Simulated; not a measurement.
# The In2S2 bilayer (AB) under a gate, part 2 of 3

Wanted: Fermi level and gate voltage of the In2S2 bilayer (AB) as it is charged.

Plane-wave DFT, LDA, built-in PAW.

So far. Step 2 (Relaxation): The lattice constant a goes from 3.900 to 3.812 Å.

## (3) Gated layer, added electrons 0, start network

The slab is cut off from its images along the normal. A charged sheet stands for each gate, the layer takes the opposite charge, and a barrier ahead of the sheet keeps electrons from leaking to it. The uncharged case sets the zero; a dense mesh is needed because few carriers fill a small part of the zone.

The cell differs from the one that the last finished run ended in (c 57.025 → 55.987 Å).

Contents of input.yaml:

```yaml
crystal:
  lattice:
    - [3.812355489, 0.0, 0.0]
    - [-1.9061777445, 3.3015967017, 0.0]
    - [0.0, 0.0, 55.9870125045]
  atoms:
    - { symbol: S, position: [0.3333333333, 0.6666666667, 0.3840176326] }
    - { symbol: In, position: [0.0, 0.0, 0.4050486128] }
    - { symbol: In, position: [0.0, 0.0, 0.4540474471] }
    - { symbol: S, position: [0.3333333333, 0.6666666667, 0.4751040205] }
    - { symbol: S, position: [0.6666666667, 0.3333333333, 0.5248947404] }
    - { symbol: In, position: [0.3333333333, 0.6666666667, 0.5459515624] }
    - { symbol: In, position: [0.3333333333, 0.6666666667, 0.5949525977] }
    - { symbol: S, position: [0.6666666667, 0.3333333333, 0.6159823674] }
  periodic: [true, true, false]
  symmetry: { detect: true }
kpoints:
  mp_grid: { grid: [30, 30, 1] }
  band_path:
    path: [[0, 0, 0], [0.5, 0, 0], [0.33333333, 0.33333333, 0], [0, 0, 0]]
    npoints: 16
hamiltonian:
  xc: lda
scf:
  occupations: { method: fermi_dirac, width: 0.05 }
  convergence: { dr2_threshold: 1.0e-10 }
output:
  forces: true
  eigenvalues: true
  dos: { projected: true, e_range: [-3, 3], de: 0.01 }
  write_potential: true
  write_density: true
  volumetric_format: npy
  elf: true
external_charges:
  - { charge: 0, barrier: 10, axis: 3, height: 38.987, sigma: 0.25 }
```

The run is started by

```sh
$ dft run input.yaml --threads 4 --pin off --max-ram 12288MiB --backend cpu --events-out ev --progress --plain --runs-dir out
```

Numbers of over 12 decimals in the logs are rounded to 6 here.

Log:

```text
[...]
Crystal: 8 atoms, lattice volume = 704.701 Å³
Basis set: ecut = 420 eV, 13795 PW (Γ)
Bands: 46, of which v1, the nominal top of the filled ones, is band 38 counted from 1 (37 counted from 0)
Symmetry: 6 space group operations
[...]
k-points: 91 of 900 (time reversal used)
[...]
SCF iter   1: F=—  HF=-25310.885556 eV  |F-HF|=—  |Δ(HF+E_count)|=         —  Δρ=4.82e-3  dr2=2.88e-1  ethr=1.77e-3  ⟨swp⟩=18.0  Hψ=32373  notcnv=0
[...]
SCF iter  15: F=-25310.820445 eV  HF=-25310.820445 eV  |F-HF|=2.11e-10  |Δ(HF+E_count)|=  2.98e-10  Δρ=5.62e-8  dr2=2.74e-11  ethr=1.00e-12  ⟨swp⟩=23.8  Hψ=38142  notcnv=0
SCF 1 converged in 15 iterations: F = -25310.820445 eV  dr2 = 2.74e-11
[...]
NSCF: frozen V_eff on 49 k-points
[...]
SCF converged after 15 iterations
Free energy (F): -25310.820445 eV
[...]
Internal energy: -25310.820445 eV  (E = F + TS)
E sigma→0 (E₀):  -25310.820445 eV
Entropy (-TS):   -0.000000 eV (-0.000 meV/atom)
Fermi energy:    -5.447008 eV
[...]
--- Forces (eV/Å), atoms and charges each counted from 1 ---
  atom   1  S      0.00000000     0.00000000     0.00007683
  atom   2  In    -0.00000000    -0.00000000     0.00119505
  atom   3  In    -0.00000000    -0.00000000     0.00039452
  atom   4  S      0.00000000     0.00000000     0.00287556
  atom   5  S      0.00000000     0.00000000    -0.00312424
  atom   6  In    -0.00000000    -0.00000000     0.00005921
  atom   7  In    -0.00000000    -0.00000000    -0.00095155
  atom   8  S      0.00000000     0.00000000    -0.00023142
  external charge   1     0.00000000     0.00000000     0.00023461
  max |Σ_I F_I| component, the external charges' with the atoms': 5.29e-4 eV/Å
--- Band table (eV; the first three rows and the last of 91) ---
  k-point 0: bands = [... 34 lower, -7.1460, -7.1460, -7.0551, -6.2673, -4.8624, -4.2421, -3.3324, -3.2770, ... 4 higher]
  k-point 1: bands = [... 34 lower, -7.2322, -7.1571, -6.9756, -6.2533, -4.7877, -4.1986, -3.2699, -3.2115, ... 4 higher]
  k-point 2: bands = [... 34 lower, -7.2720, -7.1900, -6.8992, -6.2270, -4.5946, -4.0818, -3.0981, -3.0326, ... 4 higher]
  k-point 90: bands = [... 34 lower, -8.1052, -8.0047, -7.5608, -7.4175, -3.9583, -3.9006, -2.9089, -2.9089, ... 4 higher]
```

Elapsed: 2.8 min, on 4 threads of Arm Neoverse V2, shared host; peak memory 2.4 GiB; 11 min of CPU time.

This step gave:

```yaml
gap_along_the_path: 1.347 eV
smallest_direct_gap_along_the_path: 1.405 eV
gap_the_smaller_of_path_and_mesh: 1.347 eV
potential_beyond_the_upper_barrier_and_gate_less_the_barrier_from_the_fermi_level: 5.450 eV
```

Running mean over a fixed 2.5 Å (it still follows the layers) of the planar mean; beyond a gate it holds the 10 eV model barrier. Electron's electrostatic potential energy less the Fermi level against z:

| z (Å) | electron's electrostatic potential energy less the Fermi level (eV) |
| --- | --- |
| 4 | 5.44 |
| 5 | 5.44 |
| 6 | 5.44 |
| 7 | 5.44 |
| 8 | 5.44 |
| 9 | 5.44 |
| 10 | 5.44 |
| 11 | 5.44 |
| 12 | 5.44 |
| 13 | 5.44 |
| 14 | 5.44 |
| 15 | 5.44 |
| 16 | 5.44 |
| 17 | 5.44 |
| 18 | 5.44 |
| 19 | 5.34 |
| 20 | 3.52 |
| 21 | -1.37 |
| 22 | -6.07 |
| 23 | -4.52 |
| 24 | -2.51 |
| 25 | -4.18 |
| 26 | -6.27 |
| 27 | -2.02 |
| 28 | 0.772 |
| 29 | -2.09 |
| 30 | -6.29 |
| 31 | -4.13 |
| 32 | -2.51 |
| 33 | -4.56 |
| 34 | -6.03 |
| 35 | -1.29 |
| 36 | 3.57 |
| 37 | 5.35 |
| 38 | 6.63 |
| 39 | 10.5 |
| 40 | 14.4 |
| 41 | 15.4 |
| 42 | 15.5 |
| 43 | 15.5 |
| 44 | 15.5 |
| 45 | 15.5 |
| 46 | 15.5 |
| 47 | 15.5 |
| 48 | 15.5 |
| 49 | 15.5 |
| 50 | 15.5 |
| 51 | 15.5 |
| 52 | 15.5 |

The density of states has structure finer than the step of the table below, so its rows give means over 0.1 eV, whole bins alone (the curve runs from -3 to 2.58 eV). Peaks (eV: height): -2.82: 10.6, -2.65: 12.7, -2.52: 16.9, -1.98: 11.6, -1.27: 11.4, 1.68: 7.98, 2.50: 9.68.

Table of density of states by energy, zero at the Fermi level of the run, which the smearing sets inside the gap; means over each step:

| energy (eV) | density of states (states/eV a cell) |
| --- | --- |
| -2.9 | 7.90 |
| -2.8 | 9.38 |
| -2.7 | 9.48 |
| -2.6 | 9.75 |
| -2.5 | 13.0 |
| -2.4 | 5.77 |
| -2.3 | 3.81 |
| -2.2 | 3.48 |
| -2.1 | 3.98 |
| -2.0 | 7.78 |
| -1.9 | 7.22 |
| -1.8 | 4.86 |
| -1.7 | 3.12 |
| -1.6 | 2.60 |
| -1.5 | 2.83 |
| -1.4 | 3.68 |
| -1.3 | 6.64 |
| -1.2 | 1.62 |
| -1.1 | 1.06 |
| -1.0 | 1.08 |
| -0.9 | 1.23 |
| -0.8 | 2.90 |
| -0.7 | 0.144 |
| -0.6 | 0 |
| -0.5 | 0 |
| -0.4 | 0 |
| -0.3 | 0 |
| -0.2 | 0 |
| -0.1 | 0 |
| 0.0 | 0 |
| 0.1 | 0 |
| 0.2 | 0 |
| 0.3 | 0 |
| 0.4 | 0 |
| 0.5 | 0 |
| 0.6 | 0.0514 |
| 0.7 | 0.118 |
| 0.8 | 0.135 |
| 0.9 | 0.146 |
| 1.0 | 0.164 |
| 1.1 | 0.733 |
| 1.2 | 1.39 |
| 1.3 | 2.31 |
| 1.4 | 2.67 |
| 1.5 | 3.93 |
| 1.6 | 5.55 |
| 1.7 | 6.46 |
| 1.8 | 5.95 |
| 1.9 | 7.00 |
| 2.0 | 7.03 |
| 2.1 | 6.48 |
| 2.2 | 6.18 |
| 2.3 | 5.88 |
| 2.4 | 5.17 |
| 2.5 | 5.66 |

Projected DOS per atom over height of the atomic layer and energy from the Fermi level. Layers: S In In S S In In S from below.

Ten even steps from '_' (0.00 states/eV) to '@' (2.31 states/eV), each cell a mean:
```
..----....----..
::====::::----::
::====::::====::
::----::::--==::
..::::....::....
____..__________
________________
________________
________________
________________
________________
________________
________________
..____....____..
______....______
--....----....--
................
==::::----::::==
--....----....--
==__..++**..__==
@@..::@@@@::..%%
%%::..++++..::@@
```
Columns: height of the atomic layer (Å) from 21.5 to 34.5 (not evenly spaced); rows upwards: energy from the Fermi level (eV) from -2.98 to 2.57.

The electronic bands at the labelled points (eV, zero at the Fermi level of the run, which the smearing sets inside the gap):

| point | band 35 | band 36 | band 37 | band 38 | band 39 | band 40 | band 41 | band 42 |
| --- | --- | --- | --- | --- | --- | --- | --- | --- |
| Γ | -1.70 | -1.70 | -1.61 | -0.82 | 0.58 | 1.20 | 2.11 | 2.17 |
| halfway | -2.33 | -2.20 | -1.28 | -1.01 | 1.87 | 1.99 | 2.08 | 2.29 |
| M | -2.78 | -2.64 | -2.05 | -1.92 | 1.10 | 1.26 | 1.64 | 1.82 |
| halfway | -2.77 | -2.57 | -1.97 | -1.94 | 1.57 | 1.63 | 2.13 | 2.31 |
| K | -2.66 | -2.56 | -2.11 | -1.97 | 1.49 | 1.55 | 2.54 | 2.54 |
| halfway | -2.72 | -2.54 | -1.25 | -1.12 | 2.22 | 2.34 | 2.46 | 2.51 |
| Γ | -1.70 | -1.70 | -1.61 | -0.82 | 0.58 | 1.20 | 2.11 | 2.17 |

ELF in the ca plane at fractional y = 0.667, with atoms of S and In within 0.2 Å of it. It is the smooth field of the valence electrons, not physical close to the nuclei.

Ten even steps from '0' (0.00) to '9' (0.92), each cell a mean:
```
00000000000000000012222222344322222210025777
00000000000000000000111222344322211000036777
00000000000000000112332222344322223320025676
00000000000000013567776322222222467774102454
00000000000000136899988642100124788998300122
00000000000000247999448752000025874599610112
00000000000000257998117852000026860289710012
00000000000000247999658752000025885699610112
00000000000000135789988632111124688997300222
00000000000000012466775322222222357763003554
```
Columns run along c (16.0 Å, from fractional 0.25 to 0.54 of the cell), rows up along a (3.8 Å). Atoms in or near the plane, at fractional coordinates: S at (0.38, 0.33), S at (0.48, 0.33).

Electrostatic potential energy in the ca plane at fractional y = 0.667, with atoms of S and In within 0.2 Å of it. With pseudopotentials it is smooth inside the atoms' cores, unlike the true potential.

Values in eV, 6 rows by 16 columns, each cell a mean:
```
  0   0   0   0   0   0  -1  -3 -10  -7  -5 -11  -5  -1  -2  -6
  0   0   0   0   0   0  -1  -4  -9  -6  -5  -9  -5  -1  -2  -6
  0   0   0   0   0   0  -3 -18  -8  -3  -3  -5 -18  -7  -1  -6
  0   0   0   0   0   0  -9 -39 -19  -2  -2  -8 -38 -22  -1 -13
  0   0   0   0   0   0  -7 -37 -16  -2  -2  -7 -36 -18  -1 -11
  0   0   0   0   0   0  -2 -10  -7  -4  -3  -6 -11  -4  -1  -5
```
Columns run along c (16.0 Å, from fractional 0.25 to 0.54 of the cell; values clipped at the 3rd and 97th percentile), rows up along a (3.8 Å). Atoms in or near the plane, at fractional coordinates: S at (0.38, 0.33), S at (0.48, 0.33).

Valence density in the ca plane at fractional y = 0.667, with atoms of S and In within 0.2 Å of it. It is the smooth field of the valence electrons, not physical close to the nuclei.

Values in units of 1e-1 e/Å³, 6 rows by 16 columns, each cell a mean:
```
0.0 0.0 0.0 0.0 0.0 0.0 0.2 1.0 2.6 1.7 1.2 2.7 1.5 0.5 0.9 2.9
0.0 0.0 0.0 0.0 0.0 0.0 0.3 1.5 2.4 1.4 1.1 2.4 1.9 0.7 0.9 2.7
0.0 0.0 0.0 0.0 0.0 0.1 1.5 6.7 3.7 0.8 0.6 2.3 6.8 3.1 0.6 2.1
0.0 0.0 0.0 0.0 0.0 0.1 4.1 8.4 6.3 0.6 0.4 3.4 8.1 7.3 0.6 3.9
0.0 0.0 0.0 0.0 0.0 0.1 3.4 9.3 5.8 0.6 0.4 3.1 9.1 6.4 0.6 3.2
0.0 0.0 0.0 0.0 0.0 0.1 1.0 4.5 3.0 1.0 0.7 2.2 4.7 2.0 0.6 2.1
```
Columns run along c (16.0 Å, from fractional 0.25 to 0.54 of the cell), rows up along a (3.8 Å). Atoms in or near the plane, at fractional coordinates: S at (0.38, 0.33), S at (0.48, 0.33).

The gap, the smaller of path and mesh, is 1.347 eV.

## (4) Gated layer, added electrons 0.5×10¹³ per cm², start atoms

input.yaml: that of step 3 with these lines changed.

```diff
@@ -16,7 +16,5 @@
   symmetry: { detect: true }
+total_charge: -0.006293
 kpoints:
   mp_grid: { grid: [30, 30, 1] }
-  band_path:
-    path: [[0, 0, 0], [0.5, 0, 0], [0.33333333, 0.33333333, 0], [0, 0, 0]]
-    npoints: 16
 hamiltonian:
@@ -29,3 +27,2 @@
   eigenvalues: true
-  dos: { projected: true, e_range: [-3, 3], de: 0.01 }
   write_potential: true
@@ -33,4 +30,4 @@
   volumetric_format: npy
-  elf: true
 external_charges:
   - { charge: 0, barrier: 10, axis: 3, height: 38.987, sigma: 0.25 }
+  - { charge: 0.006293, axis: 3, height: 40.487, sigma: 0.5 }
```

Log:

```text
[...]
Crystal: 8 atoms, lattice volume = 704.701 Å³
Basis set: ecut = 420 eV, 13795 PW (Γ)
Bands: 47, of which v1, the nominal top of the filled ones, is band 38 counted from 1 (37 counted from 0)
Symmetry: 6 space group operations
[...]
k-points: 91 of 900 (time reversal used)
[...]
SCF iter   1: F=—  HF=-25312.438576 eV  |F-HF|=—  |Δ(HF+E_count)|=         —  Δρ=1.98e-2  dr2=5.30e0  ethr=3.10e-3  ⟨swp⟩=16.9  Hψ=31824  notcnv=0  defer=19
[...]
SCF iter  17: F=-25310.849798 eV  HF=-25310.849798 eV  |F-HF|=4.37e-10  |Δ(HF+E_count)|=  5.09e-11  Δρ=4.92e-8  dr2=2.69e-11  ethr=1.00e-12  ⟨swp⟩=26.4  Hψ=38201  notcnv=0
SCF 1 converged in 17 iterations: F = -25310.849798 eV  dr2 = 2.69e-11
[...]
SCF converged after 17 iterations
Free energy (F): -25310.849798 eV
[...]
Internal energy: -25310.849175 eV  (E = F + TS)
E sigma→0 (E₀):  -25310.849486 eV
Entropy (-TS):   -0.000623 eV (-0.078 meV/atom)
Fermi energy:    -4.599332 eV
[...]
--- Forces (eV/Å), atoms and charges each counted from 1 ---
  atom   1  S      0.00000000     0.00000000     0.00322021
  atom   2  In    -0.00000000    -0.00000000    -0.00383765
  atom   3  In    -0.00000000    -0.00000000    -0.00285692
  atom   4  S      0.00000000     0.00000000     0.00830741
  atom   5  S      0.00000000     0.00000000     0.00746817
  atom   6  In    -0.00000000    -0.00000000    -0.01289036
  atom   7  In    -0.00000000    -0.00000000    -0.01333646
  atom   8  S      0.00000000     0.00000000     0.01447673
  external charge   1     0.00000000     0.00000000     0.00026606
  external charge   2     0.00000000     0.00000000    -0.00028464
  max |Σ_I F_I| component, the external charges' with the atoms': 5.33e-4 eV/Å
--- Band table (eV; the first three rows and the last of 91) ---
  k-point 0: bands = [... 34 lower, -6.9125, -6.9125, -6.8292, -6.0431, -4.6358, -4.0162, -3.1053, -3.0471, ... 5 higher]
  k-point 1: bands = [... 34 lower, -6.9946, -6.9237, -6.7489, -6.0287, -4.5611, -3.9726, -3.0430, -2.9816, ... 5 higher]
  k-point 2: bands = [... 34 lower, -7.0346, -6.9568, -6.6732, -6.0016, -4.3678, -3.8556, -2.8715, -2.8026, ... 5 higher]
  k-point 90: bands = [... 34 lower, -7.8558, -7.8022, -7.3090, -7.2072, -3.7528, -3.6495, -2.7021, -2.6607, ... 5 higher]
```

Elapsed: 2.7 min, on 4 threads; peak memory 2.3 GiB.

This step gave:

* energy at zero smearing: -25310.8495 eV
* potential beyond the upper barrier and gate, less the barrier, from the Fermi level: 4.345 eV

Against the uncharged case this takes +1.11 V.

## (5) Gated layer, added electrons -0.5×10¹³ per cm², start atoms

input.yaml: that of step 4 with these lines changed.

```diff
@@ -16,3 +16,3 @@
   symmetry: { detect: true }
-total_charge: -0.006293
+total_charge: 0.006293
 kpoints:
@@ -32,2 +32,2 @@
   - { charge: 0, barrier: 10, axis: 3, height: 38.987, sigma: 0.25 }
-  - { charge: 0.006293, axis: 3, height: 40.487, sigma: 0.5 }
+  - { charge: -0.006293, axis: 3, height: 40.487, sigma: 0.5 }
```

Log:

```text
[...]
Crystal: 8 atoms, lattice volume = 704.701 Å³
Basis set: ecut = 420 eV, 13795 PW (Γ)
Bands: 46, of which v1, the nominal top of the filled ones, is band 38 counted from 1 (37 counted from 0)
Symmetry: 6 space group operations
[...]
k-points: 91 of 900 (time reversal used)
[...]
--- Band table (eV; the first three rows and the last of 91) ---
  k-point 0: bands = [... 34 lower, -7.3728, -7.3728, -7.2840, -6.4925, -5.0914, -4.4679, -3.5745, -3.4936, ... 4 higher]
  k-point 1: bands = [... 34 lower, -7.4424, -7.3842, -7.2048, -6.4788, -5.0169, -4.4244, -3.5115, -3.4286, ... 4 higher]
  k-point 2: bands = [... 34 lower, -7.4821, -7.4178, -7.1280, -6.4531, -4.8243, -4.3074, -3.3386, -3.2505, ... 4 higher]
  k-point 90: bands = [... 34 lower, -8.3547, -8.2095, -7.8128, -7.6303, -4.1672, -4.1519, -3.1570, -3.1192, ... 4 higher]
[key lines of the parts left out:]
SCF converged after 16 iterations
Free energy (F): -25310.781294 eV
Fermi energy:    -6.266723 eV
```

Wall time 2.6 min (4 threads); peak memory 2.3 GiB; 10 min of CPU time.

Against the uncharged case this takes -1.08 V.

## (6) Gated layer, added electrons 2×10¹³ per cm², start atoms

input.yaml: that of step 5 with these lines changed.

```diff
@@ -16,3 +16,3 @@
   symmetry: { detect: true }
-total_charge: 0.006293
+total_charge: -0.025174
 kpoints:
@@ -32,2 +32,2 @@
   - { charge: 0, barrier: 10, axis: 3, height: 38.987, sigma: 0.25 }
-  - { charge: -0.006293, axis: 3, height: 40.487, sigma: 0.5 }
+  - { charge: 0.025174, axis: 3, height: 40.487, sigma: 0.5 }
```

Log:

```text
[...]
Crystal: 8 atoms, lattice volume = 704.701 Å³
Basis set: ecut = 420 eV, 13795 PW (Γ)
Bands: 47, of which v1, the nominal top of the filled ones, is band 38 counted from 1 (37 counted from 0)
Symmetry: 6 space group operations
[...]
k-points: 91 of 900 (time reversal used)
[...]
--- Band table (eV; the first three rows and the last of 91) ---
  k-point 0: bands = [... 34 lower, -6.1943, -6.1943, -6.1609, -5.3686, -3.9664, -3.3353, -2.4649, -2.3223, ... 5 higher]
  k-point 1: bands = [... 34 lower, -6.2681, -6.2063, -6.0752, -5.3530, -3.8920, -3.2910, -2.4023, -2.2574, ... 5 higher]
  k-point 2: bands = [... 34 lower, -6.3072, -6.2415, -6.0025, -5.3231, -3.7001, -3.1719, -2.2304, -2.0797, ... 5 higher]
  k-point 90: bands = [... 34 lower, -7.1786, -7.1254, -6.5714, -6.5658, -3.1271, -2.9137, -2.0750, -1.9321, ... 5 higher]
[key lines of the parts left out:]
SCF converged after 16 iterations
Free energy (F): -25310.917800 eV
Fermi energy:    -3.757845 eV
```

The job ended after 2.7 min (4 threads; peak memory 2.3 GiB; 11 min of CPU time).

Against the uncharged case this takes +2.70 V.

## (7) Gated layer, added electrons -2×10¹³ per cm², start atoms

input.yaml: that of step 6 with these lines changed.

```diff
@@ -16,3 +16,3 @@
   symmetry: { detect: true }
-total_charge: -0.025174
+total_charge: 0.025174
 kpoints:
@@ -32,2 +32,2 @@
   - { charge: 0, barrier: 10, axis: 3, height: 38.987, sigma: 0.25 }
-  - { charge: 0.025174, axis: 3, height: 40.487, sigma: 0.5 }
+  - { charge: -0.025174, axis: 3, height: 40.487, sigma: 0.5 }
```

Log:

```text
[...]
Crystal: 8 atoms, lattice volume = 704.701 Å³
Basis set: ecut = 420 eV, 13795 PW (Γ)
Bands: 46, of which v1, the nominal top of the filled ones, is band 38 counted from 1 (37 counted from 0)
Symmetry: 6 space group operations
[...]
k-points: 91 of 900 (time reversal used)
[...]
--- Band table (eV; the first three rows and the last of 91) ---
  k-point 0: bands = [... 34 lower, -8.0054, -8.0054, -7.9780, -7.1676, -5.7858, -5.1441, -4.3118, -4.1365, ... 4 higher]
  k-point 1: bands = [... 34 lower, -8.0841, -8.0185, -7.8982, -7.1545, -5.7125, -5.1000, -4.2484, -4.0717, ... 4 higher]
  k-point 2: bands = [... 34 lower, -8.1457, -8.0566, -7.8209, -7.1302, -5.5228, -4.9815, -4.0746, -3.8943, ... 4 higher]
  k-point 90: bands = [... 34 lower, -9.0951, -8.8331, -8.5584, -8.2797, -4.8960, -4.8094, -3.8930, -3.7660, ... 4 higher]
[key lines of the parts left out:]
SCF converged after 14 iterations
Free energy (F): -25310.644889 eV
Fermi energy:    -7.018138 eV
```

Wall time 2.5 min (4 threads); peak memory 2.3 GiB.

Against the uncharged case this takes -2.58 V.

[end of part 2 of 3]

[Logs are printed without paths, hosts, clocks, repeated set-up lines and the standing remarks that a program may print on its own settings, such as how far it seeks lower states.]

[Hosts, paths, dates, database ids (printed as entryN), source tags and the programs' standing remarks are cut or masked in the printed files.]

[Maps of the electrostatic potential energy from the program leave out the sawtooth potential of an applied field or a dipole correction, so their vacuum need not be flat; planar profiles and work functions include it.]
